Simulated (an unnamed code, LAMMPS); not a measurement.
# Charge trapping in glassy 62P2O5-33BaO-4SnO2 (mol %) (124 atoms), part 2 of 3

Aim: add and remove one electron in glassy 62P2O5-33BaO-4SnO2 (mol %) (124 atoms), with atoms held and relaxed, and read trapping energy and localisation.

unnamed code; Kohn-Sham DFT, r2SCAN, PAW (set soft_1), plane waves.

The cell: 30 P, 8 Ba, 1 Sn and 85 O. The quench rate of 50 K/ps is many orders above laboratory rates. The network of bonds at the start is that of the classical potential that made the cell. The Brillouin zone is sampled at Γ only, in a cell whose shortest periodic width is 12 Å. Spin–orbit coupling is left out.

So far. Step 2 (Single point at the start): The r.m.s. force at the start is 1.5 eV/Å. Step 3 (Relaxation): The relaxation was stopped at its limit after 34 steps, 17.0 eV below its start, with a largest force component of 0.072 eV/Å.

## (4) Single point at the relaxed geometry

One more single point at the end of the walk gives the fuller output and checks the residual forces.

File input.yaml:

```yaml
crystal:
  lattice:
    - [12.31526, 0.0, 0.0]
    - [0.0, 12.31526, 0.0]
    - [0.0, 0.0, 12.31526]
  atoms:
    - { symbol: P, position: [0.17557, 0.06023, 0.60246] }
    - { symbol: P, position: [0.04104, 0.98763, 0.1443] }
    - { symbol: P, position: [0.82292, 0.10044, 0.07223] }
    - { symbol: P, position: [0.11372, 0.27861, 0.86457] }
    - { symbol: P, position: [0.49062, 0.61685, 0.65301] }
    - { symbol: P, position: [0.4412, 0.52997, 0.00477] }
    [... 112 atom lines left out ...]
    - { symbol: O, position: [0.11712, 0.22357, 0.16421] }
    - { symbol: O, position: [0.43935, 0.73852, 0.20865] }
    - { symbol: O, position: [0.19797, 0.27893, 0.35179] }
    - { symbol: O, position: [0.3159, 0.11327, 0.05528] }
    - { symbol: O, position: [0.52868, 0.72602, 0.59505] }
    - { symbol: O, position: [0.29641, 0.04702, 0.5418] }
kpoints:
  mp_grid: { grid: [1, 1, 1] }
hamiltonian:
  xc: r2scan
  pseudopotentials: { kind: paw, paw: { folder: soft_1 } }
scf:
  occupations: { method: fixed }
output:
  forces: true
  stress: true
  populations: intrinsic
  dos:
    method: { smearing: { sigma: 0.15 } }
    de: 0.1
    projected: { site_lists: { Ba: [Ba], O: [O], P: [P], Sn: [Sn] } }
  eigenvalues: true
  write_density: true
  write_potential: true
  volumetric_format: npy
  elf: true
```

Command:

```console
$ dft run input.yaml --threads 4 --pin off --max-ram 15872MiB --backend cpu --events-out ev --progress --plain --runs-dir out
```

Numbers of over 12 decimals in the logs are rounded to 6 here.

The log of the run:

```text
[...]
Crystal: 124 atoms, lattice volume = 1867.802 Å³
Basis set: ecut = 500 eV, 47401 PW (Γ), exchange–correlation on 360×360×360 points (64 copies of the dense FFT grid, shifted against one another)
Bands: 501, of which v1, the nominal top of the filled ones, is band 377 counted from 1 (376 counted from 0)
Symmetry: 1 space group operations
[...]
k-points: 1
[...]
SCF iter   1: F=—  HF=-124994.438192 eV  |F-HF|=—  |Δ(HF+E_count)|=         —  Δρ=1.01e-1  dr2=2.42e2  dr2_τ=2.18e1  ethr=3.10e-3  ⟨swp⟩=8.0  Hψ=2020  notcnv=0  defer=122
[...]
SCF iter  13: F=-124932.148886 eV  HF=-124932.148886 eV  |F-HF|=8.69e-8  |Δ(HF+E_count)|=   6.07e-7  Δρ=1.51e-6  dr2=4.57e-8  dr2_τ=4.21e-9  ethr=1.33e-11  ⟨swp⟩=33.0  Hψ=7358  notcnv=0
SCF 1 converged in 13 iterations: F = -124932.148886 eV  dr2 = 4.57e-8
[...]
WARN: The input density's exchange-correlation potential varies sharply where the density is thin. Do not read a vacuum level from v_tot or v_xc, or from such a field of the output density. On a cell that repeats whose density bears no net charge and no dipole along the vacuum's axis use v_es (v_loc + v_h of the components); [...]
SCF converged after 13 iterations
Free energy (F): -124932.148886 eV
[...]
Internal energy: -124932.148886 eV  (E = F + TS)
E sigma→0 (E₀):  -124932.148886 eV
Fermi energy:    3.416354 eV
[...]
--- Forces (eV/Å), atoms counted from 1 ---
  atom   1  P     -0.01144870    -0.00684208     0.00775390
  atom   2  P     -0.01225296    -0.04199404    -0.02411631
  atom   3  P      0.02710784     0.04726419    -0.01638294
  atom   4  P     -0.04112874    -0.00449853    -0.01251710
  atom   5  P     -0.01145852     0.00700574    -0.00837730
  atom   6  P     -0.04548151     0.02152469    -0.01115116
  atom   7  P      0.00077583    -0.01188057     0.02459374
  atom   8  P      0.00369483     0.03094866     0.05243254
  atom   9  P     -0.00610608     0.02816047     0.02331310
  atom  10  P     -0.01506758     0.00382449    -0.00006348
  atom  11  P     -0.03785581     0.05750733     0.02963729
  atom  12  P     -0.01776588     0.03100785     0.00526297
  atom  13  P     -0.01418564    -0.02964495     0.02343193
  atom  14  P     -0.01129702     0.01657168    -0.01156224
[...]
atom 123  O      0.02533379    -0.00809622     0.00207141
  atom 124  O     -0.01198449     0.00625249    -0.00064619
  max |Σ_I F_I| component: 1.40e-4 eV/Å
--- Stress (GPa, compression-positive) ---
       -3.476996       0.036591       0.112936
        0.036591      -0.500806       0.239605
        0.112936       0.239605      -0.947912
  P = ⅓ Tr σ = -1.6419 GPa (-16.419 kbar)
--- Band table (eV) ---
[...]
--- intrinsic populations: 124 sites ---
  site symbol       q [e]
     0      P      2.9329
     1      P      2.8257
     2      P      2.9242
[...]
123      O      6.9034
  spilling = 0.000000 (of n_electrons = 754.000000)
```

The job ended after 2.4 min (4 threads of Arm Neoverse V1, shared host; peak memory 5.3 GiB).

The program notes that the exchange-correlation potential is rough where the density is thin.

Read from the output:

```yaml
free_energy: -124932.1489 eV
free_energy_per_atom: -1007.5173 eV/atom
scf_cycles: 13
pressure: -1.642 GPa
r_m_s_force_component: 0.01839 eV/Å
longest_force: 0.1029 eV/Å
fermi_energy: 3.416 eV
spacing_of_highest_filled_and_lowest_empty_level: 3.682 eV
```

Intrinsic-atomic-orbital charges by element and coordination:

```csv
element,coordination,atoms,mean charge (e),spread,least,most
Ba,all,8,1.82,0.0121,1.80,1.83
Ba,5,2,1.82,0.0076,1.82,1.83
Ba,6,3,1.82,0.0088,1.81,1.83
Ba,7,2,1.80,0.0032,1.80,1.81
Ba,8,1,1.80,0,1.80,1.80
O,all,85,-0.951,0.0963,-1.17,-0.813
O,1,12,-0.962,0.0225,-0.997,-0.920
O,2,54,-0.916,0.0836,-1.10,-0.813
O,3,19,-1.04,0.0972,-1.17,-0.872
P,all,30,2.14,0.0469,2.07,2.28
P,4,29,2.14,0.0476,2.07,2.28
P,5,1,2.13,0,2.13,2.13
Sn,all,1,1.98,0,1.98,1.98
```

Density of states as counts of states in windows of 1 eV (from the Fermi level), total and the larger projections:

```csv
from (eV),to (eV),total,O p,P p,O s
-10,-9,19.9,13.1,4.5,0.7
-9,-8,5.4,3.6,1.3,0.2
-8,-7,11.7,8.2,1.4,1.0
-7,-6,40.9,29.4,4.0,4.9
-6,-5,60.6,47.5,5.1,5.1
-5,-4,64.8,54.6,3.8,3.7
-4,-3,66.4,59.3,2.6,2.2
-3,-2,85.3,78.4,2.8,1.2
-2,-1,72.1,67.9,1.8,0.5
-1,0,34.8,33.3,0.6,0.1
0,1,1.4,1.3,0.0,0.0
1,3,0.0,0.0,0.0,0.0
3,4,2.0,0.3,0.1,0.3
4,5,3.7,0.5,0.6,0.5
```

With fixed occupations the program's Fermi level is the highest filled level; weight inside the gap is the broadening of levels at its edges.

Between -26 and -10 eV lie 275 more states.

The levels nearest the highest filled one (over half full), pooled over k-points and spins:

```csv
level less the highest filled one (eV),occupation
-0.429,2
-0.396,2
-0.384,2
-0.331,2
-0.150,2
0,2
3.68,0
4.29,0
4.88,0
5.32,0
5.37,0
5.43,0
```

ELF in the ab plane at fractional z = 0.211, with atoms of P and Ba and O within 0.2 Å of it. It is the smooth field of the valence electrons, not physical close to the nuclei.

Values, 13 rows by 16 columns, each cell a mean:
```
0.61 0.71 0.38 0.04 0.62 0.73 0.65 0.44 0.79 0.82 0.21 0.31 0.44 0.12 0.02 0.18
0.09 0.11 0.05 0.04 0.38 0.73 0.49 0.10 0.39 0.48 0.08 0.05 0.24 0.45 0.19 0.04
0.05 0.01 0.02 0.14 0.27 0.16 0.57 0.62 0.26 0.08 0.20 0.09 0.56 0.76 0.36 0.04
0.01 0.01 0.01 0.06 0.21 0.36 0.72 0.72 0.38 0.66 0.71 0.62 0.15 0.23 0.07 0.03
0.30 0.30 0.04 0.01 0.03 0.11 0.41 0.44 0.25 0.73 0.21 0.80 0.27 0.00 0.01 0.07
0.66 0.46 0.09 0.00 0.00 0.01 0.02 0.01 0.07 0.53 0.72 0.52 0.07 0.27 0.29 0.33
0.15 0.22 0.03 0.00 0.02 0.07 0.16 0.20 0.41 0.34 0.07 0.02 0.20 0.78 0.73 0.42
0.63 0.55 0.13 0.01 0.07 0.31 0.16 0.44 0.66 0.77 0.19 0.46 0.26 0.54 0.70 0.36
0.40 0.40 0.22 0.05 0.04 0.32 0.47 0.38 0.66 0.59 0.32 0.86 0.78 0.18 0.10 0.07
0.26 0.70 0.70 0.19 0.11 0.68 0.66 0.17 0.07 0.05 0.19 0.48 0.37 0.08 0.00 0.01
0.15 0.62 0.67 0.22 0.01 0.18 0.38 0.31 0.04 0.01 0.09 0.48 0.68 0.49 0.04 0.01
0.07 0.14 0.10 0.02 0.03 0.58 0.66 0.70 0.11 0.01 0.16 0.73 0.81 0.54 0.08 0.11
0.56 0.70 0.28 0.01 0.07 0.22 0.53 0.47 0.38 0.43 0.07 0.16 0.27 0.10 0.12 0.17
```
Columns run along a (12.3 Å), rows up along b (12.3 Å). Atoms in or near the plane, at fractional coordinates: P at (0.42, 0.40), P at (0.00, 0.49), P at (0.33, 0.79), Ba at (0.64, 0.66), O at (0.54, 0.40), O at (0.41, 0.11), O at (0.34, 0.92), O at (0.44, 0.74).

Valence density in the ab plane at fractional z = 0.211, with atoms of P and Ba and O within 0.2 Å of it. It is the smooth field of the valence electrons, not physical close to the nuclei.

Values in e/Å³, 13 rows by 16 columns, each cell a mean:
```
0.8 1.2 0.2 0.0 0.4 3.1 1.3 0.5 1.5 1.1 0.1 0.1 0.2 0.1 0.0 0.1
0.1 0.1 0.0 0.0 0.5 2.7 0.9 0.1 0.2 0.2 0.0 0.0 0.2 0.3 0.1 0.0
0.0 0.0 0.0 0.1 0.4 0.4 1.2 1.2 0.1 0.0 0.1 0.1 0.3 0.5 0.1 0.0
0.0 0.0 0.0 0.1 0.3 0.4 2.7 4.1 0.3 0.6 0.9 0.5 0.1 0.1 0.0 0.0
0.1 0.1 0.0 0.0 0.0 0.0 0.2 0.2 0.2 1.0 0.8 0.9 0.1 0.0 0.0 0.1
0.7 0.3 0.0 0.0 0.0 0.0 0.0 0.0 0.0 0.3 0.6 0.2 0.0 0.1 0.2 0.3
0.4 0.3 0.0 0.0 0.0 0.1 0.2 0.2 0.3 0.2 0.0 0.0 0.1 1.3 3.1 0.9
0.7 0.5 0.1 0.0 0.0 0.3 0.4 0.8 4.1 2.1 0.1 0.2 0.2 0.7 1.5 0.5
0.3 0.4 0.2 0.0 0.0 0.3 0.7 0.5 1.4 0.8 0.2 0.7 0.5 0.1 0.0 0.1
0.2 1.3 1.1 0.1 0.1 0.5 0.7 0.1 0.0 0.0 0.1 0.3 0.2 0.0 0.0 0.0
0.1 0.8 0.8 0.1 0.0 0.2 0.7 0.3 0.0 0.0 0.0 0.3 1.0 0.2 0.0 0.0
0.1 0.1 0.1 0.0 0.0 0.5 4.4 1.8 0.1 0.0 0.0 0.8 2.6 0.5 0.1 0.1
0.8 1.1 0.2 0.0 0.0 0.2 0.9 0.6 0.3 0.2 0.0 0.1 0.3 0.1 0.1 0.2
```
Columns run along a (12.3 Å), rows up along b (12.3 Å). Atoms in or near the plane, at fractional coordinates: P at (0.42, 0.40), P at (0.00, 0.49), P at (0.33, 0.79), Ba at (0.64, 0.66), O at (0.54, 0.40), O at (0.41, 0.11), O at (0.34, 0.92), O at (0.44, 0.74).

Filled and empty levels are parted by 3.68 eV (at Γ alone); a semilocal functional tends to put such gaps too low. In a disordered cell it changes from sample to sample, and tail or defect levels can set it. Mean intrinsic-atomic-orbital charges: Ba +1.82, O -0.95, P +2.14, Sn +1.98 e.

## (5) An extra electron, atoms held

The electron count changes by one with the atoms held: a vertical process, on a uniform background, with spin and a narrow Fermi–Dirac smearing. Its energy against the neutral cell hangs on the program's zero of potential.

File input.yaml:

```yaml
crystal:
  lattice:
    - [12.31526, 0.0, 0.0]
    - [0.0, 12.31526, 0.0]
    - [0.0, 0.0, 12.31526]
  atoms:
    [... the 124 atom lines of step 4 ...]
total_charge: -1
kpoints:
  mp_grid: { grid: [1, 1, 1] }
hamiltonian:
  xc: r2scan
  pseudopotentials: { kind: paw, paw: { folder: soft_1 } }
scf:
  occupations: { method: fermi_dirac, width: 0.01 }
  lower_state_search: "off"
output:
  forces: true
  stress: true
  populations: true
  dos:
    method: { smearing: { sigma: 0.1 } }
    de: 0.1
    projected: { site_lists: { Ba: [Ba], O: [O], P: [P], Sn: [Sn] } }
  eigenvalues: true
  write_density: true
  write_potential: true
  volumetric_format: npy
magnetization:
  spin_polarized: true
  initial_magnetization: 1
```

The log of the run:

```text
[...]
Crystal: 124 atoms, lattice volume = 1867.802 Å³
Basis set: ecut = 500 eV, 47401 PW (Γ), exchange–correlation on 360×360×360 points (64 copies of the dense FFT grid, shifted against one another)
Bands: 502, of which v1, the nominal top of the filled ones, is band 378 counted from 1 (377 counted from 0)
Symmetry: 1 space group operations
[...]
k-points: 1
[...]
Starting moments: Σ|m| = 1 μB on 124 of 124 sites
[...]
SCF iter   1: F=-124813.902089 eV  HF=-124988.164554 eV  |F-HF|=1.74e2  |Δ(HF+E_count)|=         —  Δρ=4.96e-2 (↑4.94e-2 ↓4.96e-2)  dr2=2.50e2  dr2_τ=5.32e0  dr2_m=9.39e-2  M=1.000 μB ∫|m|=1.067 μB  β_m=1.00  ethr=3.10e-3  ⟨swp⟩=13.0  Hψ=6787  notcnv=0  defer=178
[...]
spin=Collinear: Resta preconditioning applied to the charge; magnetization (m = ρ↑ − ρ↓) channel mixes plain (no charge-response kernel on spin).
SCF iter   2: F=-124884.338107 eV  HF=-124945.565998 eV  |F-HF|=6.12e1  |Δ(HF+E_count)|=         —  Δρ=2.79e-2 (↑2.79e-2 ↓2.79e-2)  dr2=9.66e1  dr2_τ=6.06e-1  dr2_m=1.23e-2  M=1.000 μB ∫|m|=1.071 μB  β_m=0.30  ethr=3.10e-3  ⟨swp⟩=3.0  Hψ=1917  notcnv=0  defer=238
[...]
SCF iter   9: F=-124924.806206 eV  HF=-124924.791297 eV  |F-HF|=1.49e-2  |Δ(HF+E_count)|=   3.18e-2  Δρ=7.24e-4 (↑6.81e-4 ↓7.24e-4)  dr2=1.47e-2  dr2_τ=3.01e-4  dr2_m=6.42e-3  M=0.996 μB ∫|m|=1.076 μB  β_m=0.95  ethr=8.36e-6  ⟨swp⟩=8.0  Hψ=1613  notcnv=0  defer=232
[...]
spin-set hold released at iteration 9 (site moments contracting): the magnetisation degrees of freedom join the quasi-Newton model from the next iteration; the mixer history was flushed
SCF iter  10: F=-124924.815262 eV  HF=-124924.814086 eV  |F-HF|=1.18e-3  |Δ(HF+E_count)|=   2.28e-2  Δρ=3.93e-4 (↑3.93e-4 ↓2.80e-4)  dr2=9.99e-3  dr2_τ=7.35e-5  dr2_m=8.04e-4  M=1.000 μB ∫|m|=1.105 μB  β_m=1.20  ethr=1.95e-6  ⟨swp⟩=6.5  Hψ=1619  notcnv=0  defer=232  κ⁻¹=1.0e0(r=1)
[...]
SCF iter  24: F=-124924.821017 eV  HF=-124924.821017 eV  |F-HF|=5.35e-8  |Δ(HF+E_count)|=   1.24e-8  Δρ=4.45e-7 (↑4.45e-7 ↓4.43e-7)  dr2=2.34e-8  dr2_τ=1.59e-10  dr2_m=2.69e-10  M=1.000 μB ∫|m|=1.125 μB  ethr=1.32e-11  ⟨swp⟩=40.5  Hψ=13500  notcnv=0
SCF 1 converged in 24 iterations: F = -124924.821017 eV  dr2 = 2.34e-8
[...]
this state was not tested for a lower state beside it, because the mixer in use, unlike msr1, does not test its closes by its own steps (another_mixer; see scf.mixing.algorithm and scf.lower_state_search)
SCF converged after 24 iterations
Magnetization: 1.0000 μB (378.0000 up, 377.0000 down)
Absolute magnetization: 1.1202 μB (∫|ρ↑−ρ↓|, with the PAW one-centre terms)
[...]
Per-site moments (μB) at R_I (Å): [(0.000735542, 0.602401), (0.00068004, 0.600355), (0.000172329, 0.618067), (0.00369349, 0.598674), (0.00357663, 0.601504), [...]
Free energy (F): -124924.821017 eV
[...]
Internal energy: -124924.821015 eV  (E = F + TS)
E sigma→0 (E₀):  -124924.821016 eV
Entropy (-TS):   -0.000002 eV (-0.000 meV/atom)
Fermi energy:    7.544126 eV
[...]
--- Forces (eV/Å), atoms counted from 1 ---
  atom   1  P      0.35190218    -0.12678811     0.00377788
  atom   2  P      0.19091204    -0.06369890    -0.11761208
  atom   3  P      0.03863123     0.02584340    -0.04507780
  atom   4  P      0.12155309     0.16443424     0.02674961
  atom   5  P     -0.45528100     0.20622017     0.49427143
  atom   6  P     -0.57774042     0.29568155    -0.44697955
  atom   7  P      0.05249099     0.08184381     0.02551878
  atom   8  P      0.09412079    -0.00632798     0.15422604
  atom   9  P      0.02794225     0.08068221     0.03337682
  atom  10  P     -0.32177017     0.09980171     0.08009645
  atom  11  P     -0.11244159     0.00995428    -0.03636173
  atom  12  P     -0.08483700     0.15010659    -0.08865656
  atom  13  P      0.02628856    -0.10436688    -0.05024742
  atom  14  P      0.35065664     0.38106677    -0.31989053
[...]
atom 123  O      0.17458061     0.09847875    -0.24546445
  atom 124  O     -0.38298399     0.49486417     0.02061661
  max |Σ_I F_I| component: 1.18e-4 eV/Å
--- Stress (GPa, compression-positive) ---
       -2.656443       0.001887       0.238851
        0.001888       0.343207       0.276169
        0.238852       0.276169      -0.281778
  P = ⅓ Tr σ = -0.8650 GPa (-8.650 kbar)
--- Band table (eV) ---
[...]
--- Löwdin populations: 124 sites ---
  site symbol       q [e]    m [muB]
     0      P      2.8976     0.0027
     1      P      2.7896     0.0029
     2      P      2.8895     0.0003
[...]
123      O      6.7836     0.0059
  spilling = 0.016882 (of n_electrons = 755.000000)
```

Elapsed: 8.1 min, on 4 threads; peak memory 7.9 GiB; 32 min of CPU time.

The program notes that the stability of the SCF solution was not settled.

An extra electron, atoms held: the energy stands 7.33 eV above that of the reference, with a moment of 1.00 μB.

The levels nearest the highest filled one (over half full), pooled over k-points and spins:

```csv
level less the highest filled one (eV),occupation
-4.13,1
-3.71,1
-3.69,1
0,1
0.231,0
0.320,0
0.699,0
0.779,0
```

Spin density in the ab plane at fractional z = 0.211, with atoms of P and Ba and O within 0.2 Å of it.

Values in units of 1e-3 e/Å³, 13 rows by 16 columns, each cell a mean:
```
 0.0  0.1  0.0  0.1  0.0  0.2  0.3  0.3  0.0 -0.1  0.2  0.1  0.0  0.0  0.1  0.1
 0.0  0.0  0.1  0.1  0.1  0.3  0.1  0.1  0.1  0.3  0.6  0.5  0.1  0.0  0.1  0.1
 0.0  0.0  0.0  0.1  0.5  0.3  0.2  0.0  0.3  0.8  1.2  0.7  0.1  0.0  0.1  0.1
 0.0  0.0  0.0  0.1  1.0  1.2  0.5  0.0  0.1  0.2  0.3  0.2  0.0  0.0  0.1  0.1
 0.0  0.0  0.0  0.1  0.3  0.3  0.1  0.0  0.0  0.4  0.3  0.6  0.0  0.1  0.1  0.0
 0.1  0.1  0.1  0.1  0.1  0.1  0.1  0.1  0.2  0.3  0.7  0.5  0.3  0.1  0.0  0.1
 1.1  1.2  0.2  0.1  0.1  0.3  0.6  0.4  0.1  0.4  0.9  0.9  0.4 -0.1  0.5  0.1
 0.3  0.2  0.1  0.1  0.2  0.8  0.9  0.1  1.7 -0.1  0.3  0.3  0.3  0.0  0.1  0.1
 0.0  0.0  0.1  0.1  0.1  0.3  0.6  0.5  0.1  0.0  0.1  0.0  0.1  0.2  0.1  0.1
 0.1  0.0  0.0  0.1  0.1  0.0  0.0  0.2  0.4  0.3  0.2  0.2  0.2  0.2  0.1  0.1
 0.0  0.0  0.0  0.0  0.1  0.1  0.0  0.1  0.3  0.3  0.2  0.1  0.0  0.0  0.1  0.1
 0.1  0.0  0.0  0.0  0.1  0.0  2.6  1.9  0.1  0.2  0.1  0.0  0.1  0.0  0.0  0.0
 0.0  0.1  0.0  0.0  0.0  0.0  0.2  0.3  0.1  0.0  0.1  0.0  0.0  0.0  0.0  0.0
```
Columns run along a (12.3 Å), rows up along b (12.3 Å). Atoms in or near the plane, at fractional coordinates: P at (0.42, 0.40), P at (0.00, 0.49), P at (0.33, 0.79), Ba at (0.64, 0.66), O at (0.54, 0.40), O at (0.41, 0.11), O at (0.34, 0.92), O at (0.44, 0.74).

[end of part 2 of 3]

[Logs are printed without paths, hosts, clocks, repeated set-up lines and the standing remarks that a program may print on its own settings, such as how far it seeks lower states.]

[Hosts, paths, dates, database ids (printed as entryN), source tags and the programs' standing remarks are cut or masked in the printed files.]
